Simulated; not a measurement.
# What went wrong? random alloy of the wurtzite AlN-BN line, x = 0.1389 (72 atoms)

Program: an electronic-structure code. The cell: 31 Al, 36 N and 5 B.

File input.yaml:

```yaml
crystal:
  lattice:
    - [9.15231, 0.0, 0.0]
    - [-4.57616, 7.92613, 0.0]
    - [0.0, 0.0, 9.82038]
  atoms:
    - { symbol: Al, position: [0.00278, 0.99846, 0.99892] }
    - { symbol: "N", position: [0.10986, 0.22441, 0.05459] }
    - { symbol: Al, position: [0.11396, 0.2203, 0.25065] }
    - { symbol: "N", position: [0.0013, 0.00369, 0.30508] }
    - { symbol: Al, position: [0.99881, 0.99903, 0.50231] }
    - { symbol: "N", position: [0.10849, 0.22179, 0.55749] }
    - { symbol: Al, position: [0.11194, 0.22369, 0.74776] }
    - { symbol: "N", position: [0.00364, 0.00227, 0.8103] }
    - { symbol: Al, position: [0.00111, 0.33161, 0.99975] }
    - { symbol: "N", position: [0.10873, 0.55488, 0.06036] }
    - { symbol: Al, position: [0.1091, 0.55455, 0.2486] }
    - { symbol: "N", position: [0.99731, 0.33164, 0.30925] }
    - { symbol: Al, position: [0.99785, 0.33392, 0.50338] }
    - { symbol: "N", position: [0.11249, 0.55507, 0.55747] }
    - { symbol: Al, position: [0.11161, 0.55983, 0.7501] }
    - { symbol: "N", position: [0.99885, 0.33382, 0.81356] }
    - { symbol: Al, position: [0.00104, 0.66822, 0.00061] }
    - { symbol: "N", position: [0.1089, 0.88601, 0.05857] }
    [... 48 atom lines left out ...]
    - { symbol: Al, position: [0.78087, 0.89152, 0.24918] }
    - { symbol: "N", position: [0.66776, 0.66525, 0.31326] }
    - { symbol: B, position: [0.66153, 0.66222, 0.49664] }
    - { symbol: "N", position: [0.77442, 0.88607, 0.56326] }
    - { symbol: Al, position: [0.77537, 0.8855, 0.75227] }
    - { symbol: "N", position: [0.66382, 0.66355, 0.81106] }
kpoints:
  mp_grid: { grid: [1, 1, 1] }
hamiltonian:
  xc: pbe
scf:
  occupations: { method: fixed }
  convergence: { dr2_threshold: 0.0 }
  max_iter: 75
output:
  forces: true
```

On the command line:

```sh
dft run input.yaml --threads 4 --pin off --max-ram 8192MiB --backend cpu --events-out ev --progress --plain --runs-dir out
```

The log of the run:

```text
Error: invalid value for `scf.convergence.dr2_threshold`: must be finite and > 0; got 0 eV
```

The job ended after 0.03 s (4 threads of Arm Neoverse V1, shared host; peak memory 0.031 GiB).

What is at fault here, and what would mend it?

A threshold that can't be met: scf.convergence.dr2_threshold = 0.0.

The fix is to take out scf.convergence.dr2_threshold.

The program refused it before any cycle.

[Logs are printed without paths, hosts, clocks, repeated set-up lines and the standing remarks that a program may print on its own settings, such as how far it seeks lower states.]

[Hosts, paths, dates, database ids (printed as entryN), source tags and the programs' standing remarks are cut or masked in the printed files.]
